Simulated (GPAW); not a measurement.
# carbon nanotube (3, 3); a Li atom over a ring: current against bias, fitted and tested on a withheld row

System: carbon nanotube (3, 3); a Li atom over a ring, 144 C and 1 Li in the cell. Cell as run: a = 12.068, b = 12.068, c = 29.514 Å, angles 90.0, 90.0, 90.0°, 145 atoms. From the study “The basis that the transmission of a carbon nanotube (3, 3); a Li atom over a ring needs”.

Method: GPAW LCAO, PAW setups; Landauer transmission from Green's functions with principal layers (ASE), zero bias; GPAW LCAO, PAW setups; Landauer transmission from Green's functions with principal layers (ASE), zero bias (GPAW 26.7.0). Settings shared by all rows: szp(dzp) basis, PBE, grid spacing 0.2 Å, smearing width 0.1 eV, energies (-2, 2, 0.05) eV, broadening 0.0001 eV, 1×1×3 SCF mesh, 15 k-points along the leads, period 7.37854 Å, temperature 500 K, collinear spin, repeats 2, starting moments on C, summing to 2 μB. The geometry was built from estimated bond lengths and not relaxed, so the numbers describe this model structure. The currents use the zero-bias T(E) throughout, which holds only while the bias is small against the distance to the nearest feature. One magnetic start was tried; another order may lie lower.

Current through one cell, from the zero-bias transmission. not self-consistent under bias; the bias window is split evenly.

The table, with one value held back:

| bias (V) | current (μA) |
| --- | --- |
| 0.1 | 15.5 |
| 0.2 | 30.9 |
| 0.5 | 77.2 |
| 1 | 151.1 |
| 1.5 | ? |
| 2 | 330.3 |

What current should the row at bias = 1.5 V hold? Fit a suitable law to the other rows.

**Law.** With a transmission fixed at zero bias and a window split evenly, the current is odd in the bias: the first term is the conductance and the next ones follow the change of the transmission across the window. In symbols, I = c1 V + c3 V³ + c5 V⁵, with current in μA.

**Fit.** Least squares on 5 rows gives c1 = 155.745, c3 = -6.9544 and c5 = 2.3264.

```
bias (V)  computed     fit  computed − fit
     0.1      15.5   15.57           -0.07
     0.2      30.9   31.09           -0.19
     0.5      77.2   77.08            0.12
       1     151.1  151.12           -0.02
       2     330.3  330.30            0.00
```

In this fit the linear term is a conductance of 2.01 G₀ (G₀ = 77.48 μS).

**Prediction.** At bias = 1.5 V the law predicts 227.81 μA. The computed value is 223.3 μA, 4.51 below the prediction (2.0 % of it). The row lies between fitted rows, so this is an interpolation. The miss is 42 times the rms residual of the fit, 0.11.

The run (GPAW, transmission, PBE, LCAO, spin-polarised, LiC144, 145 atoms, k-mesh 1×1×3, basis szp(dzp), transverse mesh 1×1) took 33 min on 1 thread of Arm Neoverse V2, shared host.

[Logs are printed without paths, hosts, clocks, repeated set-up lines and the standing remarks that a program may print on its own settings, such as how far it seeks lower states.]

[Hosts, paths, dates, database ids (printed as entryN), source tags and the programs' standing remarks are cut or masked in the printed files.]
